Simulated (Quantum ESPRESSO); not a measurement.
# OH on Ti(0001), hcp start, 2x2 cell: work function, bands and core levels, part 2 of 6

What would XPS and UPS show for OH on Ti(0001), hcp start, 2x2 cell?

Quantum ESPRESSO 7.5; DFT, PBE, plane waves, ultrasoft GBRV pseudopotentials, scalar-relativistic.

So far, work function, upper face (eV): step 3 (the clean face: planar potential) 4.43.

## 4. Projected DOS and spectra

projwfc.x splits the states by atom and shell, which the spectra need, since each shell has its own cross section.

Contents of projwfc.in:

```
&projwfc
  prefix = 'pes'
  outdir = './tmp'
  filpdos = 'pes'
  ngauss = 0
  degauss = 0.00735
  DeltaE = 0.05
  Emin = -26.76
  Emax = 15.24
/
```

Started as:

```console
OMP_NUM_THREADS=1 mpirun -n 4 projwfc.x -in projwfc.in > projwfc.out
```

Log:

```text
[banner, memory and clock lines left out]
Program PROJWFC v.7.5 starts

          URL

     ./tmp/pes.save/

     IMPORTANT: XC functional enforced from input :
     Exchange-correlation= PBE
                           (   1   4   3   4   0   0   0)
     Any further DFT definition will be discarded
     Please, verify this is what you really want

     Check: negative core charge=   -0.000004

     negative rho (up, down):  5.951E-03 0.000E+00

     Adding external electric field

     Computed dipole along edir(3) :
        Dipole                0.0062 Ry au,          0.0157 Debye
        Dipole field          0.0001 Ry au,

        Potential amp.       -0.0056 Ry
        Total length         39.8657 bohr

     Gaussian broadening (read from input): ngauss,degauss=   0    0.007350

     Calling projwave ....
     one sub-group per band group will be used

     linear algebra parallelized on   4 procs

  Problem Sizes
  natomwfc =           40
  nx       =           20
  nbnd     =           36
  nkstot   =          164
  npwx     =         1218
  nkb      =           72

     Atomic states used for projection
     (read from pseudopotential files):

     state #   1: atom   1 (Ti ), wfc  1 (l=0 m= 1)
     state #   2: atom   1 (Ti ), wfc  2 (l=1 m= 1)
     state #   3: atom   1 (Ti ), wfc  2 (l=1 m= 2)
     state #   4: atom   1 (Ti ), wfc  2 (l=1 m= 3)
     state #   5: atom   1 (Ti ), wfc  3 (l=0 m= 1)
     state #   6: atom   1 (Ti ), wfc  4 (l=2 m= 1)
     state #   7: atom   1 (Ti ), wfc  4 (l=2 m= 2)
     state #   8: atom   1 (Ti ), wfc  4 (l=2 m= 3)
     state #   9: atom   1 (Ti ), wfc  4 (l=2 m= 4)
     state #  10: atom   1 (Ti ), wfc  4 (l=2 m= 5)
     state #  11: atom   2 (Ti ), wfc  1 (l=0 m= 1)
     state #  12: atom   2 (Ti ), wfc  2 (l=1 m= 1)
     state #  13: atom   2 (Ti ), wfc  2 (l=1 m= 2)
     state #  14: atom   2 (Ti ), wfc  2 (l=1 m= 3)
     state #  15: atom   2 (Ti ), wfc  3 (l=0 m= 1)
     state #  16: atom   2 (Ti ), wfc  4 (l=2 m= 1)
[...]
state #  33: atom   4 (Ti ), wfc  2 (l=1 m= 2)
     state #  34: atom   4 (Ti ), wfc  2 (l=1 m= 3)
     state #  35: atom   4 (Ti ), wfc  3 (l=0 m= 1)
     state #  36: atom   4 (Ti ), wfc  4 (l=2 m= 1)
     state #  37: atom   4 (Ti ), wfc  4 (l=2 m= 2)
     state #  38: atom   4 (Ti ), wfc  4 (l=2 m= 3)
     state #  39: atom   4 (Ti ), wfc  4 (l=2 m= 4)
     state #  40: atom   4 (Ti ), wfc  4 (l=2 m= 5)

 k =   0.0000000000  0.0000000000  0.0000000000
==== e(   1) =   -53.71620 eV ====
     psi = 0.946*[#  31]+0.025*[#  21]+0.020*[#  35]+0.008*[#  25]
    |psi|^2 = 1.000
==== e(   2) =   -53.63619 eV ====
     psi = 0.891*[#   1]+0.070*[#  11]+0.021*[#   5]+0.014*[#  15]+0.002*[#  21]

    |psi|^2 = 1.000
==== e(   3) =   -53.51562 eV ====
     psi = 0.891*[#  21]+0.041*[#  11]+0.030*[#  31]+0.015*[#  25]+0.014*[#   1]
          +0.006*[#  15]+0.002*[#  35]
    |psi|^2 = 1.000
==== e(   4) =   -53.40986 eV ====
     psi = 0.861*[#  11]+0.070*[#   1]+0.056*[#  21]+0.006*[#  15]+0.002*[#   5]
          +0.001*[#  16]+0.001*[#  25]
    |psi|^2 = 1.000
==== e(   5) =   -30.17687 eV ====
     psi = 0.373*[#  32]+0.242*[#   2]+0.204*[#  22]+0.177*[#  12]
    |psi|^2 = 0.998
==== e(   6) =   -30.10420 eV ====
     psi = 0.425*[#   2]+0.393*[#  32]+0.130*[#  12]+0.038*[#  22]+0.006*[#  25]
          +0.005*[#  15]
    |psi|^2 = 0.999
==== e(   7) =   -29.76578 eV ====
     psi = 0.531*[#  22]+0.203*[#  32]+0.150*[#   2]+0.102*[#  12]+0.006*[#  15]
          +0.003*[#  35]+0.003*[#  25]+0.001*[#   5]
    |psi|^2 = 0.999
==== e(   8) =   -29.67209 eV ====
     psi = 0.979*[#  33]+0.020*[#  23]
    |psi|^2 = 1.000
==== e(   9) =   -29.67209 eV ====
     psi = 0.979*[#  34]+0.020*[#  24]
    |psi|^2 = 1.000
==== e(  10) =   -29.60004 eV ====
     psi = 0.677*[#   3]+0.261*[#   4]+0.043*[#  13]+0.017*[#  14]+0.001*[#  23]

    |psi|^2 = 0.999
==== e(  11) =   -29.60004 eV ====
     psi = 0.677*[#   4]+0.261*[#   3]+0.043*[#  14]+0.017*[#  13]+0.001*[#  24]

    |psi|^2 = 0.999
==== e(  12) =   -29.50987 eV ====
     psi = 0.580*[#  12]+0.215*[#  22]+0.174*[#   2]+0.024*[#  32]+0.004*[#   5]
          +0.001*[#  25]
    |psi|^2 = 1.000
==== e(  13) =   -29.49682 eV ====
     psi = 0.844*[#  23]+0.092*[#  24]+0.032*[#  13]+0.018*[#  33]+0.007*[#   3]
          +0.003*[#  14]+0.002*[#  34]
    |psi|^2 = 1.000
==== e(  14) =   -29.49682 eV ====
     psi = 0.844*[#  24]+0.092*[#  23]+0.032*[#  14]+0.018*[#  34]+0.007*[#   4]
          +0.003*[#  13]+0.002*[#  33]
    |psi|^2 = 1.000
==== e(  15) =   -29.40804 eV ====
     psi = 0.877*[#  13]+0.052*[#   3]+0.040*[#  23]+0.027*[#  14]+0.002*[#   4]
          +0.001*[#  24]
    |psi|^2 = 1.000
==== e(  16) =   -29.40804 eV ====
     psi = 0.877*[#  14]+0.052*[#   4]+0.040*[#  24]+0.027*[#  13]+0.002*[#   3]
          +0.001*[#  23]
    |psi|^2 = 1.000
[...]
psi = 0.351*[#  15]+0.345*[#  25]+0.131*[#   5]+0.115*[#  35]+0.019*[#  11]
          +0.018*[#  21]+0.009*[#   1]+0.007*[#  31]+0.002*[#   2]+0.001*[#  32]

[...]
psi = 0.339*[#  35]+0.311*[#   5]+0.146*[#  25]+0.134*[#  15]+0.012*[#   1]
          +0.012*[#  31]+0.009*[#   6]+0.009*[#  36]+0.005*[#  11]+0.005*[#  21]
          +0.004*[#  12]+0.004*[#  22]+0.002*[#  16]+0.002*[#  26]
[...]
psi = 0.300*[#  35]+0.299*[#   5]+0.113*[#  25]+0.102*[#  15]+0.063*[#   6]
          +0.057*[#  36]+0.020*[#  16]+0.019*[#  26]+0.005*[#  12]+0.004*[#  31]
          +0.004*[#  22]+0.003*[#   1]+0.001*[#  21]
[...]
psi = 0.180*[#  16]+0.175*[#  25]+0.173*[#  15]+0.159*[#  26]+0.087*[#   6]
          +0.074*[#  35]+0.073*[#  36]+0.067*[#   5]+0.001*[#   2]+0.001*[#  32]

[...]
+0.033*[#  15]+0.030*[#  35]+0.004*[#  25]+0.002*[#  12]+0.002*[#  22]

[...]
+0.041*[#   5]+0.013*[#  26]+0.002*[#  16]+0.001*[#  32]
[...]
+0.007*[#  25]+0.001*[#  22]+0.001*[#  35]
[...]
+0.002*[#   5]+0.001*[#   6]
[...]
+0.052*[#  40]+0.045*[#  18]+0.036*[#  17]+0.023*[#  28]+0.021*[#  29]
          +0.019*[#  27]+0.017*[#  30]+0.002*[#   8]+0.001*[#   7]
[...]
+0.052*[#  39]+0.045*[#  17]+0.036*[#  18]+0.023*[#  27]+0.021*[#  30]
          +0.019*[#  28]+0.017*[#  29]+0.002*[#   7]+0.001*[#   8]
[...]
+0.040*[#  19]+0.038*[#  17]+0.026*[#  37]+0.008*[#   8]+0.006*[#  39]
          +0.005*[#  18]+0.004*[#  27]+0.003*[#  38]+0.001*[#  10]
[...]
+0.004*[#  12]+0.003*[#  22]+0.003*[#  31]+0.002*[#   1]
[...]
+0.001*[#  39]
[...]
+0.001*[#  25]
[...]
k =   0.0000000000  0.1924500897  0.0000000000
[...]
psi = 0.961*[#  31]+0.020*[#  21]+0.011*[#  35]+0.006*[#  25]
[...]
+0.002*[#  25]
[...]
psi = 0.969*[#  33]+0.029*[#  23]
[...]
psi = 0.915*[#   3]+0.081*[#  13]+0.003*[#  23]
[...]
psi = 0.913*[#  23]+0.044*[#  13]+0.029*[#  33]+0.014*[#   3]
[...]
psi = 0.874*[#  13]+0.070*[#   3]+0.054*[#  23]
[...]
+0.001*[#  29]
[...]
+0.005*[#  39]
[...]
k =   0.0000000000  0.2566001197  0.0000000000
[...]
psi = 0.971*[#  31]+0.017*[#  21]+0.006*[#  35]+0.005*[#  25]
[...]
psi = 0.963*[#  33]+0.035*[#  23]
[...]
psi = 0.902*[#   3]+0.093*[#  13]+0.003*[#  23]+0.001*[#  33]
[...]
psi = 0.899*[#  23]+0.048*[#  13]+0.034*[#  33]+0.018*[#   3]
[...]
psi = 0.858*[#  13]+0.079*[#   3]+0.061*[#  23]
[...]
k =   0.0000000000  0.3207501496  0.0000000000
[...]
psi = 0.980*[#  31]+0.013*[#  21]+0.004*[#  25]+0.002*[#  35]
[...]
psi = 0.950*[#   1]+0.040*[#  11]+0.006*[#  15]+0.003*[#   5]
[...]
psi = 0.957*[#  33]+0.041*[#  23]
[...]
psi = 0.888*[#   3]+0.105*[#  13]+0.004*[#  23]+0.002*[#  33]
[...]
psi = 0.886*[#  23]+0.051*[#  13]+0.039*[#  33]+0.022*[#   3]
[...]
k =   0.0000000000  0.3849001795  0.0000000000
[...]
psi = 0.986*[#  31]+0.010*[#  21]+0.003*[#  25]
[...]
psi = 0.965*[#   1]+0.029*[#  11]+0.004*[#  15]
[...]
psi = 0.951*[#  33]+0.047*[#  23]
[...]
k =   0.0000000000  0.4490502094  0.0000000000
[...]
psi = 0.990*[#  31]+0.006*[#  21]+0.002*[#  25]
[...]
psi = 0.946*[#  33]+0.051*[#  23]+0.001*[#  13]
[...]
k =   0.0000000000  0.5132002393  0.0000000000
[...]
psi = 0.943*[#  33]+0.054*[#  23]+0.001*[#  13]
[...]
k =   0.0000000000 -0.5773502692  0.0000000000
[...]
psi = 0.942*[#  33]+0.055*[#  23]+0.001*[#  13]
[...]
psi = 0.813*[#  13]+0.105*[#   3]+0.079*[#  23]+0.002*[#  33]
[...]
k =   0.0555555556 -0.0320750150  0.0000000000
[...]
psi = 0.948*[#  31]+0.025*[#  21]+0.019*[#  35]+0.008*[#  25]
[...]
psi = 0.380*[#  32]+0.239*[#   2]+0.203*[#  22]+0.173*[#  12]
[...]
psi = 0.733*[#  34]+0.244*[#  33]+0.016*[#  24]+0.005*[#  23]
[...]
k =   0.0555555556  0.0320750150  0.0000000000
[...]
psi = 0.948*[#  31]+0.025*[#  21]+0.019*[#  35]+0.008*[#  25]
[...]
psi = 0.380*[#  32]+0.239*[#   2]+0.203*[#  22]+0.173*[#  12]
[...]
psi = 0.733*[#  34]+0.244*[#  33]+0.016*[#  24]+0.005*[#  23]
[...]
+0.
[... cut ...]
[...]
+0.002*[#   9]
[...]
k =  -0.5000000000  0.4169751944  0.0000000000
[...]
psi = 0.991*[#  31]+0.003*[#  21]+0.003*[#  35]
[...]
psi = 0.984*[#   1]+0.010*[#  11]+0.003*[#   5]
[...]
+0.009*[#   4]+0.002*[#  15]+0.002*[#  14]
[...]
+0.013*[#  13]
[...]
+0.004*[#   4]+0.002*[#   3]
[...]
+0.001*[#  36]+0.001*[#  23]
[...]
+0.005*[#  36]+0.005*[#   7]
[...]
+0.004*[#  19]+0.003*[#   5]+0.002*[#  29]
[...]
+0.010*[#  25]+0.007*[#  15]+0.005*[#   9]
[...]
+0.003*[#  20]+0.002*[#  29]+0.001*[#   9]
[...]
+0.009*[#  15]+0.007*[#  38]+0.005*[#  19]+0.004*[#  25]
[...]
+0.004*[#  20]+0.001*[#  19]
[...]
+0.006*[#  19]+0.005*[#  35]+0.004*[#  17]+0.002*[#   5]
[...]
+0.005*[#   9]+0.005*[#   5]+0.003*[#  27]
[...]
+0.005*[#   5]+0.003*[#  35]+0.003*[#  40]+0.003*[#   9]
[...]
+0.003*[#  16]
[...]
+0.003*[#   7]+0.002*[#   9]+0.001*[#  19]
[...]
+0.003*[#   7]+0.003*[#   9]+0.003*[#  35]+0.001*[#   8]
[...]
+0.002*[#   5]+0.002*[#  35]+0.002*[#  15]+0.002*[#  18]
[...]
+0.001*[#  37]
[...]
k =  -0.5000000000  0.4811252243  0.0000000000
[...]
psi = 0.992*[#  31]+0.003*[#  21]+0.003*[#  35]
[...]
psi = 0.984*[#   1]+0.011*[#  11]+0.003*[#   5]+0.001*[#  15]
[...]
+0.001*[#  25]
[...]
+0.004*[#   4]+0.003*[#  14]+0.004*[#  35]+0.002*[#  25]
[...]
+0.007*[#  22]+0.003*[#   5]+0.002*[#  15]+0.001*[#  14]
[...]
+0.015*[#  22]+0.010*[#  34]+0.002*[#  15]+0.001*[#  25]
[...]
+0.002*[#  24]+0.002*[#  34]+0.001*[#  15]
[...]
+0.020*[#   4]+0.007*[#  14]+0.001*[#  15]
[...]
+0.011*[#  14]+0.004*[#   2]
    |psi|^2 = 0.999
==== e(  11) =   -29.80181 eV ====
     psi = 0.385*[#   4]+0.165*[#  23]+0.107*[#  13]+0.099*[#   3]+0.061*[#  32]
[...]
+0.012*[#  34]+0.009*[#  33]
    |psi|^2 = 0.999
==== e(  12) =   -29.75045 eV ====
     psi = 0.284*[#  22]+0.220*[#   4]+0.123*[#   2]+0.111*[#  13]+0.089*[#  14]
[...]
+0.008*[#  24]
    |psi|^2 = 0.999
==== e(  13) =   -29.67369 eV ====
     psi = 0.447*[#  24]+0.132*[#  22]+0.115*[#  13]+0.098*[#  23]+0.043*[#  14]
[...]
+0.017*[#  33]+0.005*[#  34]
    |psi|^2 = 0.999
==== e(  14) =   -29.63625 eV ====
     psi = 0.278*[#  24]+0.267*[#  22]+0.184*[#  13]+0.069*[#  14]+0.065*[#   2]
[...]
+0.007*[#  12]+0.003*[#   3]
    |psi|^2 = 0.999
==== e(  15) =   -29.54621 eV ====
     psi = 0.405*[#  12]+0.268*[#  14]+0.079*[#   3]+0.077*[#  22]+0.076*[#  24]
[...]
|psi|^2 = 0.999
==== e(  16) =   -29.54083 eV ====
     psi = 0.414*[#  14]+0.281*[#  12]+0.089*[#   4]+0.069*[#  13]+0.068*[#   2]
          +0.036*[#  23]+0.015*[#  22]+0.015*[#  24]+0.007*[#   3]+0.002*[#  32]
          +0.001*[#  34]
    |psi|^2 = 0.999
==== e(  17) =     0.97983 eV ====
     psi = 0.228*[#  15]+0.166*[#  25]+0.078*[#   7]+0.066*[#  20]+0.060*[#  19]
          +0.043*[#  37]+0.042*[#  29]+0.041*[#   5]+0.039*[#  30]+0.028*[#  27]
          +0.025*[#  16]+0.023*[#  17]+0.022*[#  26]+0.021*[#  35]+0.018*[#   9]
          +0.011*[#   8]+0.008*[#  39]+0.006*[#  38]+0.006*[#  18]+0.005*[#  28]
          +0.003*[#   6]+0.003*[#  13]+0.002*[#  23]+0.002*[#  10]+0.002*[#   3]
          +0.001*[#  36]
    |psi|^2 = 0.953
==== e(  18) =     1.20241 eV ====
     psi = 0.173*[#  17]+0.117*[#  25]+0.086*[#  27]+0.081*[#   5]+0.064*[#  15]
          +0.061*[#  35]+0.056*[#  10]+0.034*[#   9]+0.032*[#  30]+0.030*[#  37]
          +0.029*[#  29]+0.027*[#   7]+0.024*[#  40]+0.023*[#  18]+0.023*[#  39]
          +0.016*[#  20]+0.016*[#  19]+0.014*[#  28]+0.011*[#  26]+0.008*[#  16]
          +0.004*[#  36]+0.004*[#   6]+0.003*[#   8]+0.001*
```

Wall time 2.9 s (4 MPI ranks of Arm Neoverse V2, shared host).

This step gave:

```yaml
zero_of_energy: Fermi level
share_of_occupied_states_in_no_projected_shell: 0.082 of the occupied states in the window
dos_at_the_fermi_level: 8.195 states/eV/cell
```

The DOS has structure finer than the step of the table below, so its rows give means over 0.5 eV, whole bins alone (the curve runs from -7.47 to 1.93 eV). Peaks (eV: height): total -1.67: 5.18, -0.77: 9.98, 0.33: 9.24, 0.83: 11.4; Ti 3d -0.77: 7.93, 0.83: 10.1, 1.23: 8.87; Ti 4s -4.27: 0.908, -3.07: 1.26, -2.57: 1.85, -2.27: 1.67; Ti 4p* -0.77: 1.15, 0.03: 1.25, 0.83: 0.969.

* holds the states left over by the projection beside any projected weight of its own. DOS against E, zero at the Fermi level; means over each step; values in states/eV/cell:

```
E (eV)   total    Ti 3d   Ti 4s   Ti 4p*
  -6.5       0        0       0        0
  -6.0  0.0246   3.4e-5  0.0245   1.2e-4
  -5.5   0.247   6.9e-4   0.244  0.00234
  -5.0   0.344  0.00402   0.335  0.00540
  -4.5   0.596   0.0156   0.569   0.0119
  -4.0   0.679   0.0339   0.627   0.0177
  -3.5   0.986    0.111   0.846   0.0291
  -3.0    1.42    0.298    1.07   0.0513
  -2.5    3.01     1.35    1.53    0.126
  -2.0    4.67     2.99    1.39    0.285
  -1.5    4.36     3.42   0.588    0.357
  -1.0    6.42     5.33   0.412    0.681
  -0.5    5.68     4.49   0.484    0.709
   0.0    7.61     6.02   0.454     1.14
   0.5    8.76     7.49   0.251     1.02
   1.0    9.72     8.63   0.243    0.850
   1.5    5.15     4.60   0.107    0.447
```

The spectra weight each projected shell by its atomic cross section (Dirac–Hartree–Slater) and angular factor, for unpolarised light with the analyser at 54.7° from the beam. Broadening, on top of any smearing of the DOS itself: a Gaussian of 0.15 eV and a Lorentzian of 0.2 eV plus 0.08 times the binding energy (full widths), Fermi edge at 20 K. Each atom is damped by exp[−depth/(λ cos θ)], θ = 60° from the normal, λ from the universal curve. Curves are cut 10 eV under the photon energy, above any shell that the free atom's threshold puts out of reach, or at the lower edge of the window: 7.5 eV at 21.2 eV, 7.5 eV at 100 eV, 7.5 eV at 150 eV, 7.5 eV at 1486.7 eV and 7.5 eV at 5950 eV. Dipole terms alone, which is rough above 3 keV; no background, satellites or final-state effects.

Share of each shell in the spectrum's area (%), by photon energy:

```
 shell  21.2 eV  100 eV  150 eV  1486.7 eV  5950 eV
 Ti 4s      1.3     2.0     3.0       48.1     91.1
Ti 4p*      0.3     0.3     0.5        3.8      2.3
 Ti 3d     98.5    97.7    96.5       48.1      6.6
```

Cross sections used, in Mb an electron:

```
 shell  21.2 eV  100 eV  150 eV  1486.7 eV  5950 eV
 Ti 4s    0.081   0.022   0.013     2.3e-4   1.0e-5
Ti 4p*    0.049  0.0093  0.0061     5.3e-5   7.8e-7
 Ti 3d      2.5    0.44    0.16     9.2e-5   3.0e-7
```

At the Fermi level the DOS is 8.19 states/eV a cell.

(Continued in part 3 of 6.)

[Logs are printed without paths, hosts, clocks, repeated set-up lines and the standing remarks that a program may print on its own settings, such as how far it seeks lower states.]

[Hosts, paths, dates, database ids (printed as entryN), source tags and the programs' standing remarks are cut or masked in the printed files.]

[Maps of the electrostatic potential energy from the unnamed code leave out the sawtooth potential of an applied field or a dipole correction, so their vacuum need not be flat; work functions include it.]
